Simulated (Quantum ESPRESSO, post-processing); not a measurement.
# puckered GeSe, 1 layer, stepped through biaxial strain, part 7 of 7

Wanted: a table for puckered GeSe, 1 layer against biaxial strain, and what can be fitted to it.

Quantum ESPRESSO 7.5; plane-wave DFT, PBE, GBRV ultrasoft pseudopotentials.

So far. Step 9 (Relaxation with pw.x, 3 %): The relaxation lowers the energy by 6 meV an atom.

### Step 11. Relaxing the ions, 4 %

Contents of m8.relax.in:

```
&control
  prefix = 'm8.relax'
  outdir = './out'
  pseudo_dir = './pseudo'
  nstep = 40
  forc_conv_thr = 0.0003
  calculation = 'relax'
  tstress = .true.
/
&system
  ibrav = 0
  nat = 4
  ntyp = 2
  ecutwfc = 50
  ecutrho = 250
  occupations = 'smearing'
  smearing = 'fd'
  degauss = 0.002
/
&electrons
  conv_thr = 1e-09
  mixing_beta = 0.4
  electron_maxstep = 120
  mixing_mode = 'plain'
/
&ions
/
ATOMIC_SPECIES
  Ge  72.6300  ge_pbe_v1.4.uspp.F.UPF
  Se  78.9710  se_pbe_v1.uspp.F.UPF
CELL_PARAMETERS angstrom
  4.45826057144000 0.00000000000000 0.00000000000000
  0.00000000000000 4.13019739080000 0.00000000000000
  0.00000000000000 0.00000000000000 17.59600000000000
ATOMIC_POSITIONS crystal
  Ge  0.043850895600 0.000000000000 0.431073223400
  Se  0.456149104400 0.500000000000 0.426184192800
  Se  0.956149104400 0.000000000000 0.573815807200
  Ge  0.543850895600 0.500000000000 0.568926776600
K_POINTS automatic
  8 8 1 0 0 0
```

Started as:

```console
$ OMP_NUM_THREADS=1 mpirun -n 4 pw.x -nk 4 -in m8.relax.in > m8.relax.out
```

What it wrote:

```text
[banner, memory and clock lines left out]
Program PWSCF v.7.5 starts
[...]
Message from routine setup:
[...]
number of electrons       =        40.00
     number of Kohn-Sham states=           24
     kinetic-energy cutoff     =      50.0000  Ry
     charge density cutoff     =     250.0000  Ry
[...]
number of k points=    25  Fermi-Dirac smearing, width (Ry)=  0.0020
[...]
Dense  grid:   146015 G-vectors     FFT dimensions: (  48,  40, 180)
[...]
negative rho (up, down):  2.260E-04 0.000E+00
     Starting wfcs are   26 randomized atomic wfcs
[...]
negative rho (up, down):  2.425E-04 0.000E+00
[...]
estimated scf accuracy    <       0.09725412 Ry
[...]
negative rho (up, down):  2.891E-04 0.000E+00
[...]
estimated scf accuracy    <       0.01067968 Ry
[...]
negative rho (up, down):  3.536E-04 0.000E+00
[...]
estimated scf accuracy    <       0.00297570 Ry
[...]
negative rho (up, down):  3.748E-04 0.000E+00
[...]
estimated scf accuracy    <       0.00017669 Ry
[...]
negative rho (up, down):  3.877E-04 0.000E+00
[...]
estimated scf accuracy    <       0.00001138 Ry
[...]
negative rho (up, down):  3.957E-04 0.000E+00
[...]
estimated scf accuracy    <       0.00000084 Ry
[...]
negative rho (up, down):  4.005E-04 0.000E+00
[...]
estimated scf accuracy    <       0.00000013 Ry
[...]
negative rho (up, down):  4.038E-04 0.000E+00
[...]
estimated scf accuracy    <       0.00000001 Ry
[...]
negative rho (up, down):  4.057E-04 0.000E+00
[...]
estimated scf accuracy    <          5.6E-09 Ry
[...]
negative rho (up, down):  4.088E-04 0.000E+00
[...]
the Fermi energy is    -0.9164 ev
!    total energy              =    -514.55692261 Ry
     estimated scf accuracy    <          3.3E-10 Ry
     smearing contrib. (-TS)   =      -0.00000000 Ry
     internal energy E=F+TS    =    -514.55692261 Ry
[...]
one-electron contribution =   -1216.65882491 Ry
     hartree contribution      =     627.43271437 Ry
     xc contribution           =    -175.61868350 Ry
     ewald contribution        =     250.28787143 Ry
     convergence has been achieved in  10 iterations
     negative rho (up, down):  4.088E-04 0.000E+00
[...]
Total force =     0.025027     Total SCF correction =     0.000068
[...]
negative rho (up, down):  4.088E-04 0.000E+00
[...]
negative rho (up, down):  4.129E-04 0.000E+00
[...]
negative rho (up, down):  4.107E-04 0.000E+00
[...]
estimated scf accuracy    <       0.00002342 Ry
[...]
negative rho (up, down):  4.098E-04 0.000E+00
[...]
estimated scf accuracy    <       0.00000275 Ry
[...]
negative rho (up, down):  4.093E-04 0.000E+00
[...]
estimated scf accuracy    <       0.00000063 Ry
[...]
negative rho (up, down):  4.091E-04 0.000E+00
[...]
estimated scf accuracy    <       0.00000004 Ry
[...]
negative rho (up, down):  4.090E-04 0.000E+00
[...]
estimated scf accuracy    <          6.4E-09 Ry
[...]
negative rho (up, down):  4.089E-04 0.000E+00
[...]
estimated scf accuracy    <          1.1E-09 Ry
[...]
negative rho (up, down):  4.089E-04 0.000E+00
[...]
the Fermi energy is    -0.9133 ev
!    total energy              =    -514.55751001 Ry
     estimated scf accuracy    <          2.5E-10 Ry
     smearing contrib. (-TS)   =      -0.00000000 Ry
     internal energy E=F+TS    =    -514.55751001 Ry
[...]
one-electron contribution =   -1218.26171870 Ry
     hartree contribution      =     628.23467734 Ry
     xc contribution           =    -175.62634557 Ry
     ewald contribution        =     251.09587692 Ry
     convergence has been achieved in   7 iterations
     negative rho (up, down):  4.089E-04 0.000E+00
[...]
Total force =     0.021991     Total SCF correction =     0.000022
[...]
negative rho (up, down):  4.089E-04 0.000E+00
[...]
WARNING: bfgs curvature condition failed, Theta= 0.913
[...]
negative rho (up, down):  4.131E-04 0.000E+00
[...]
negative rho (up, down):  4.110E-04 0.000E+00
[...]
estimated scf accuracy    <       0.00002708 Ry
[...]
negative rho (up, down):  4.102E-04 0.000E+00
[...]
estimated scf accuracy    <       0.00000320 Ry
[...]
negative rho (up, down):  4.097E-04 0.000E+00
[...]
estimated scf accuracy    <       0.00000074 Ry
[...]
negative rho (up, down):  4.096E-04 0.000E+00
[...]
estimated scf accuracy    <       0.00000005 Ry
[...]
negative rho (up, down):  4.095E-04 0.000E+00
[...]
estimated scf accuracy    <          7.3E-09 Ry
[...]
negative rho (up, down):  4.095E-04 0.000E+00
[...]
estimated scf accuracy    <          1.3E-09 Ry
[...]
negative rho (up, down):  4.095E-04 0.000E+00
[...]
estimated scf accuracy    <          3.3E-10 Ry
[...]
negative rho (up, down):  4.095E-04 0.000E+00
[...]
the Fermi energy is    -0.9081 ev
!    total energy              =    -514.55806744 Ry
     estimated scf accuracy    <          4.8E-12 Ry
     smearing contrib. (-TS)   =      -0.00000000 Ry
     internal energy E=F+TS    =    -514.55806744 Ry
[...]
one-electron contribution =   -1219.86277868 Ry
     hartree contribution      =     629.03578163 Ry
     xc contribution           =    -175.63448706 Ry
     ewald contribution        =     251.90341668 Ry
     convergence has been achieved in   8 iterations
     negative rho (up, down):  4.095E-04 0.000E+00
[...]
Total force =     0.018825     Total SCF correction =     0.000009
[...]
negative rho (up, down):  4.095E-04 0.000E+00
[...]
negative rho (up, down):  4.155E-04 0.000E+00
[...]
negative rho (up, down):  4.122E-04 0.000E+00
[...]
estimated scf accuracy    <       0.00005390 Ry
[...]
negative rho (up, down):  4.112E-04 0.000E+00
[...]
estimated scf accuracy    <       0.00000673 Ry
[...]
negative rho (up, down):  4.109E-04 0.000E+00
[...]
estimated scf accuracy    <       0.00000150 Ry
[...]
negative rho (up, down):  4.108E-04 0.000E+00
[...]
estimated scf accuracy    <       0.00000009 Ry
[...]
negative rho (up, down):  4.108E-04 0.000E+00
[...]
estimated scf accuracy    <       0.00000001 Ry
[...]
negative rho (up, down):  4.109E-04 0.000E+00
[...]
estimated scf accuracy    <          9.1E-10 Ry
[...]
negative rho (up, down):  4.110E-04 0.000E+00
[...]
estimated scf accuracy    <          1.7E-10 Ry
[...]
negative rho (up, down):  4.110E-04 0.000E+00
[...]
the Fermi energy is    -0.8974 ev
!    total energy              =    -514.55873854 Ry
     estimated scf accuracy    <          8.5E-12 Ry
     smearing contrib. (-TS)   =      -0.00000000 Ry
     internal energy E=F+TS    =    -514.55873854 Ry
[...]
one-electron contribution =   -1221.99062521 Ry
     hartree contribution      =     630.10044884 Ry
     xc contribution           =    -175.64614836 Ry
     ewald contribution        =     252.97758619 Ry
     convergence has been achieved in   8 iterations
     negative rho (up, down):  4.110E-04 0.000E+00
[...]
Total force =     0.014295     Total SCF correction =     0.000008
[...]
negative rho (up, down):  4.110E-04 0.000E+00
[...]
negative rho (up, down):  4.189E-04 0.000E+00
[...]
negative rho (up, down):  4.138E-04 0.000E+00
[...]
estimated scf accuracy    <       0.00011623 Ry
[...]
negative rho (up, down):  4.127E-04 0.000E+00
[...]
estimated scf accuracy    <       0.00001411 Ry
[...]
negative rho (up, down):  4.127E-04 0.000E+00
[...]
estimated scf accuracy    <       0.00000326 Ry
[...]
negative rho (up, down):  4.130E-04 0.000E+00
[...]
estimated scf accuracy    <       0.00000019 Ry
[...]
negative rho (up, down):  4.132E-04 0.000E+00
[...]
estimated scf accuracy    <       0.00000002 Ry
[...]
negative rho (up, down):  4.134E-04 0.000E+00
[...]
estimated scf accuracy    <          3.9E-09 Ry
[...]
negative rho (up, down):  4.136E-04 0.000E+00
[...]
estimated scf accuracy    <          2.3E-10 Ry
[...]
negative rho (up, down):  4.139E-04 0.000E+00
[...]
the Fermi energy is    -0.8762 ev
!    total energy              =    -514.55938603 Ry
     estimated scf accuracy    <          2.3E-11 Ry
     smearing contrib. (-TS)   =      -0.00000000 Ry
     internal energy E=F+TS    =    -514.55938603 Ry
[...]
one-electron contribution =   -1224.73838806 Ry
     hartree contribution      =     631.47492241 Ry
     xc contribution           =    -175.66281010 Ry
     ewald contribution        =     254.36688972 Ry
     convergence has been achieved in   8 iterations
     negative rho (up, down):  4.139E-04 0.000E+00
[...]
Total force =     0.008361     Total SCF correction =     0.000017
[...]
negative rho (up, down):  4.139E-04 0.000E+00
[...]
negative rho (up, down):  4.198E-04 0.000E+00
[...]
negative rho (up, down):  4.151E-04 0.000E+00
[...]
estimated scf accuracy    <       0.00010724 Ry
[...]
negative rho (up, down):  4.141E-04 0.000E+00
[...]
estimated scf accuracy    <       0.00001363 Ry
[...]
negative rho (up, down):  4.142E-04 0.000E+00
[...]
estimated scf accuracy    <       0.00000311 Ry
[...]
negative rho (up, down):  4.144E-04 0.000E+00
[...]
estimated scf accuracy    <       0.00000019 Ry
[...]
negative rho (up, down):  4.146E-04 0.000E+00
[...]
estimated scf accuracy    <       0.00000001 Ry
[...]
negative rho (up, down):  4.148E-04 0.000E+00
[...]
estimated scf accuracy    <          3.8E-09 Ry
[...]
negative rho (up, down):  4.149E-04 0.000E+00
[...]
estimated scf accuracy    <          1.4E-10 Ry
[...]
negative rho (up, down):  4.152E-04 0.000E+00
[...]
the Fermi energy is    -1.0793 ev
!    total energy              =    -514.55962129 Ry
     estimated scf accuracy    <          3.9E-11 Ry
     smearing contrib. (-TS)   =      -0.00000000 Ry
     internal energy E=F+TS    =    -514.55962129 Ry
[...]
one-electron contribution =   -1226.82140723 Ry
     hartree contribution      =     632.51679017 Ry
     xc contribution           =    -175.67838366 Ry
     ewald contribution        =     255.42337944 Ry
     convergence has been achieved in   8 iterations
     negative rho (up, down):  4.152E-04 0.000E+00
[...]
Total force =     0.006151     Total SCF correction =     0.000018
[...]
negative rho (up, down):  4.152E-04 0.000E+00
[...]
negative rho (up, down):  4.137E-04 0.000E+00
[...]
negative rho (up, down):  4.143E-04 0.000E+00
[...]
estimated scf accuracy    <       0.00000041 Ry
[...]
negative rho (up, down):  4.146E-04 0.000E+00
[...]
estimated scf accuracy    <       0.00000008 Ry
[...]
negative rho (up, down):  4.149E-04 0.000E+00
[...]
estimated scf accuracy    <       0.00000001 Ry
[...]
negative rho (up, down):  4.150E-04 0.000E+00
[...]
estimated scf accuracy    <          1.5E-09 Ry
[...]
negative rho (up, down):  4.151E-04 0.000E+00
[...]
estimated scf accuracy    <          5.7E-11 Ry
[...]
negative rho (up, down):  4.151E-04 0.000E+00
[...]
the Fermi energy is    -1.0740 ev
!    total energy              =    -514.55965456 Ry
     estimated scf accuracy    <          6.9E-12 Ry
     smearing contrib. (-TS)   =      -0.00000000 Ry
     internal energy E=F+TS    =    -514.55965456 Ry
[...]
one-electron contribution =   -1226.26758202 Ry
     hartree contribution      =     632.24109904 Ry
     xc contribution           =    -175.67745211 Ry
     ewald contribution        =     255.14428053 Ry
     convergence has been achieved in   6 iterations
     negative rho (up, down):  4.151E-04 0.000E+00
[...]
Total force =     0.005332     Total SCF correction =     0.000009
[...]
negative rho (up, down):  4.151E-04 0.000E+00
[...]
WARNING: bfgs curvature condition failed, Theta= 0.928
[...]
negative rho (up, down):  4.135E-04 0.000E+00
[...]
negative rho (up, down):  4.140E-04 0.000E+00
[...]
estimated scf accuracy    <       0.00000049 Ry
[...]
negative rho (up, down):  4.144E-04 0.000E+00
[...]
estimated scf accuracy    <       0.00000010 Ry
[...]
negative rho (up, down):  4.147E-04 0.000E+00
[...]
estimated scf accuracy    <       0.00000002 Ry
[...]
negative rho (up, down):  4.149E-04 0.000E+00
[...]
estimated scf accuracy    <          1.7E-09 Ry
[...]
negative rho (up, down):  4.149E-04 0.000E+00
[...]
estimated scf accuracy    <          9.2E-11 Ry
[...]
negative rho (up, down):  4.150E-04 0.000E+00
[...]
estimated scf accuracy    <          3.5E-09 Ry
[...]
negative rho (up, down):  4.145E-04 0.000E+00
[...]
estimated scf accuracy    <          2.9E-10 Ry
[...]
negative rho (up, down):  4.145E-04 0.000E+00
[...]
estimated scf accuracy    <          3.8E-11 Ry
[...]
negative rho (up, down):  4.146E-04 0.000E+00
[...]
the Fermi energy is    -1.0618 ev
!    total energy              =    -514.55972300 Ry
     estimated scf accuracy    <          7.7E-12 Ry
     smearing contrib. (-TS)   =      -0.00000000 Ry
     internal energy E=F+TS    =    -514.55972300 Ry
[...]
one-electron contribution =   -1224.77189366 Ry
     hartree contribution      =     631.49670886 Ry
     xc contribution           =    -175.67496723 Ry
     ewald contribution        =     254.39042904 Ry
     convergence has been achieved in   7 iterations
     negative rho (up, down):  4.146E-04 0.000E+00
[...]
Total force =     0.003489     Total SCF correction =     0.000014
[...]
negative rho (up, down):  4.146E-04 0.000E+00
[...]
negative rho (up, down):  4.105E-04 0.000E+00
[...]
negative rho (up, down):  4.116E-04 0.000E+00
[...]
estimated scf accuracy    <       0.00000223 Ry
[...]
negative rho (up, down):  4.124E-04 0.000E+00
[...]
estimated scf accuracy    <       0.00000046 Ry
[...]
negative rho (up, down):  4.131E-04 0.000E+00
[...]
estimated scf accuracy    <       0.00000011 Ry
[...]
negative rho (up, down):  4.134E-04 0.000E+00
[...]
estimated scf accuracy    <          6.9E-09 Ry
[...]
negative rho (up, down):  4.134E-04 0.000E+00
[...]
estimated scf accuracy    <          8.2E-10 Ry
[...]
negative rho (up, down):  4.135E-04 0.000E+00
[...]
estimated scf accuracy    <          1.0E-10 Ry
[...]
negative rho (up, down):  4.135E-04 0.000E+00
[...]
estimated scf accuracy    <          1.9E-11 Ry
[...]
negative rho (up, down):  4.135E-04 0.000E+00
[...]
```

Run time: 11 min. Hardware: 4 MPI ranks of Arm Neoverse V1, shared host; peak memory 1 GiB; 45 min of CPU time.

Step by step:

```
step  energy less that of the first step (eV)  largest force (eV/Å)
   1                                   0.0000                0.3287
   2                                  -0.0080                0.2909
   3                                  -0.0156                0.2506
   4                                  -0.0247                0.1911
   5                                  -0.0335                0.1120
   6                                  -0.0367                0.1083
   7                                  -0.0372                0.0955
   8                                  -0.0376                0.0815
   9                                  -0.0381                0.0622
  10                                  -0.0386                0.0355
  11                                  -0.0390                0.0539
  12                                  -0.0392                0.0557
  13                                  -0.0394                0.0520
  14                                  -0.0397                0.0411
  15                                  -0.0400                0.0186
  16                                  -0.0400                0.0042
```

The atoms that moved most (Å):

```
atom      dx     dy      dz  length
 Se2  -0.058  0.000   0.052   0.078
 Se3  -0.058  0.000  -0.052   0.078
 Ge4   0.058  0.000   0.018   0.060
 Ge1   0.058  0.000  -0.018   0.060
```

The relaxed structure:

```cif
data_structure
_symmetry_space_group_name_H-M 'P 1'
_symmetry_Int_Tables_number 1
_cell_length_a 4.4583
_cell_length_b 4.1302
_cell_length_c 17.5960
_cell_angle_alpha 90.000
_cell_angle_beta 90.000
_cell_angle_gamma 90.000
_cell_volume 324.00
loop_
_atom_site_label
_atom_site_type_symbol
_atom_site_fract_x
_atom_site_fract_y
_atom_site_fract_z
_atom_site_occupancy
Ge1 Ge 0.05676 0.00000 0.43008 1
Se2 Se 0.44324 0.50000 0.42914 1
Se3 Se 0.94324 0.00000 0.57086 1
Ge4 Ge 0.55676 0.50000 0.56992 1
```

The relaxation lowers the energy by 10 meV an atom.

This step gave:

- free energy: -7000.9436 eV
- Fermi energy: -1.071 eV

### Step 12. Self-consistent run, 4 %

Contents of m8.scf.in:

```
&control
  prefix = 'm8.scf'
  outdir = './out'
  pseudo_dir = './pseudo'
  calculation = 'scf'
  tprnfor = .true.
/
&system
  ibrav = 0
  nat = 4
  ntyp = 2
  ecutwfc = 40
  ecutrho = 200
  occupations = 'smearing'
  smearing = 'fd'
  degauss = 0.002
  nbnd = 24
/
&electrons
  conv_thr = 1e-09
  mixing_beta = 0.4
  electron_maxstep = 120
  mixing_mode = 'plain'
/
ATOMIC_SPECIES
  Ge  72.6300  ge_pbe_v1.4.uspp.F.UPF
  Se  78.9710  se_pbe_v1.uspp.F.UPF
CELL_PARAMETERS angstrom
  4.45826057144000 0.00000000000000 0.00000000000000
  0.00000000000000 4.13019739080000 0.00000000000000
  0.00000000000000 0.00000000000000 17.59600000000000
ATOMIC_POSITIONS crystal
  Ge  0.056758708000 0.000000000000 0.430077265700
  Se  0.443241292000 0.500000000000 0.429135260400
  Se  0.943241292000 0.000000000000 0.570864739600
  Ge  0.556758708000 0.500000000000 0.569922734300
K_POINTS automatic
  8 8 1 0 0 0
```

Started as:

```console
$ OMP_NUM_THREADS=1 mpirun -n 4 pw.x -nk 4 -in m8.scf.in > m8.scf.out
```

What it wrote:

```text
[banner, memory and clock lines left out]
Program PWSCF v.7.5 starts
[...]
Message from routine setup:
[...]
number of electrons       =        40.00
     number of Kohn-Sham states=           24
     kinetic-energy cutoff     =      40.0000  Ry
     charge density cutoff     =     200.0000  Ry
[...]
number of k points=    25  Fermi-Dirac smearing, width (Ry)=  0.0020
[...]
Dense  grid:   104319 G-vectors     FFT dimensions: (  40,  36, 150)
[...]
negative rho (up, down):  3.010E-04 0.000E+00
     Starting wfcs are   26 randomized atomic wfcs
[...]
negative rho (up, down):  2.622E-04 0.000E+00
[...]
estimated scf accuracy    <       0.08854171 Ry
[...]
negative rho (up, down):  2.773E-04 0.000E+00
[...]
estimated scf accuracy    <       0.01049873 Ry
[...]
negative rho (up, down):  3.533E-04 0.000E+00
[...]
estimated scf accuracy    <       0.00298025 Ry
[...]
negative rho (up, down):  3.549E-04 0.000E+00
[...]
estimated scf accuracy    <       0.00013951 Ry
[...]
negative rho (up, down):  3.592E-04 0.000E+00
[...]
estimated scf accuracy    <       0.00001124 Ry
[...]
negative rho (up, down):  3.631E-04 0.000E+00
[...]
estimated scf accuracy    <       0.00000249 Ry
[...]
negative rho (up, down):  3.662E-04 0.000E+00
[...]
estimated scf accuracy    <       0.00000045 Ry
[...]
negative rho (up, down):  3.686E-04 0.000E+00
[...]
estimated scf accuracy    <       0.00000003 Ry
[...]
negative rho (up, down):  3.703E-04 0.000E+00
[...]
estimated scf accuracy    <          4.7E-09 Ry
[...]
negative rho (up, down):  3.713E-04 0.000E+00
[...]
estimated scf accuracy    <          2.7E-09 Ry
[...]
negative rho (up, down):  3.730E-04 0.000E+00
[...]
the Fermi energy is    -1.0707 ev
!    total energy              =    -514.55896544 Ry
     estimated scf accuracy    <          2.0E-11 Ry
     smearing contrib. (-TS)   =      -0.00000000 Ry
     internal energy E=F+TS    =    -514.55896544 Ry
[...]
one-electron contribution =   -1220.27331136 Ry
     hartree contribution      =     629.27010097 Ry
     xc contribution           =    -175.67668655 Ry
     ewald contribution        =     252.12093151 Ry
     convergence has been achieved in  11 iterations
     negative rho (up, down):  3.730E-04 0.000E+00
[...]
Total force =     0.000271     Total SCF correction =     0.000018
[...]
```

Elapsed: 39 s, on 4 MPI ranks; peak memory 0.62 GiB; 2.6 min of CPU time.

Numbers from this step:

```
free energy                          : -7000.9314 eV
valence top, on the run's zero       : -1.671 eV
conduction bottom, on the run's zero : -0.2609 eV
gap by band count                    : 1.410 eV
```

### Step 13. The series side by side

The series in one table, energies over the lowest:

```csv
biaxial strain,energy (eV),gap along the path (eV),upper vacuum level over the valence top of the mesh (eV),lower vacuum level over that top (eV)
-4 %,0.1060,0.4361,3.974,3.974
-3 %,0.0574,0.6385,4.13,4.13
-2 %,0.0248,0.8308,4.28,4.28
-1 %,0.0062,1.019,4.426,4.426
0 %,0.0000,1.191,4.565,4.565
1 %,0.0048,1.251,4.698,4.698
2 %,0.0191,1.309,4.827,4.827
3 %,0.0417,1.359,4.948,4.948
4 %,0.0715,1.41,5.063,5.063
```

### Step 14. By hand

A parabola through the energies within ±2 % has E = 54.83 eV × ε² -0.127 eV × ε; for the curvature, over A = 17.024 Å² this is 54.83 × 1/17.024 × 16.02 = 52 N/m.

### Step 15. Results

| Property | Result |
| --- | --- |
| (C11 + C22)/2 + C12 | 52 N/m |
| gap along the path, at -4 % and at 4 % | 0.44, 1.41 eV |
| upper vacuum level over the valence top of the mesh, at -4 % and at 4 % | 3.97, 5.06 eV |
| lower vacuum level over that top, at -4 % and at 4 % | 3.97, 5.06 eV |

**Reading.** The series holds 9 members; (C11 + C22)/2 + C12: 52 N/m (PBE, GBRV ultrasoft). The energy is lowest near zero strain. From -4 % to 4 % the gap along the path rises from 0.44 to 1.41 eV. From -4 % to 4 % the upper vacuum level over the valence top of the mesh rises from 3.97 to 5.06 eV. From -4 % to 4 % the lower vacuum level over that top rises from 3.97 to 5.06 eV. Semilocal gaps are too small; the 1×1 cell can't ripple over many cells under compression as a free sheet would. No spin-orbit coupling.

[Logs are printed without paths, hosts, clocks, repeated set-up lines and the standing remarks that a program may print on its own settings, such as how far it seeks lower states.]

[Hosts, paths, dates, database ids (printed as entryN), source tags and the programs' standing remarks are cut or masked in the printed files.]

[Maps of the electrostatic potential energy from the unnamed code leave out the sawtooth potential of an applied field or a dipole correction, so their vacuum need not be flat; planar profiles and work functions include it.]
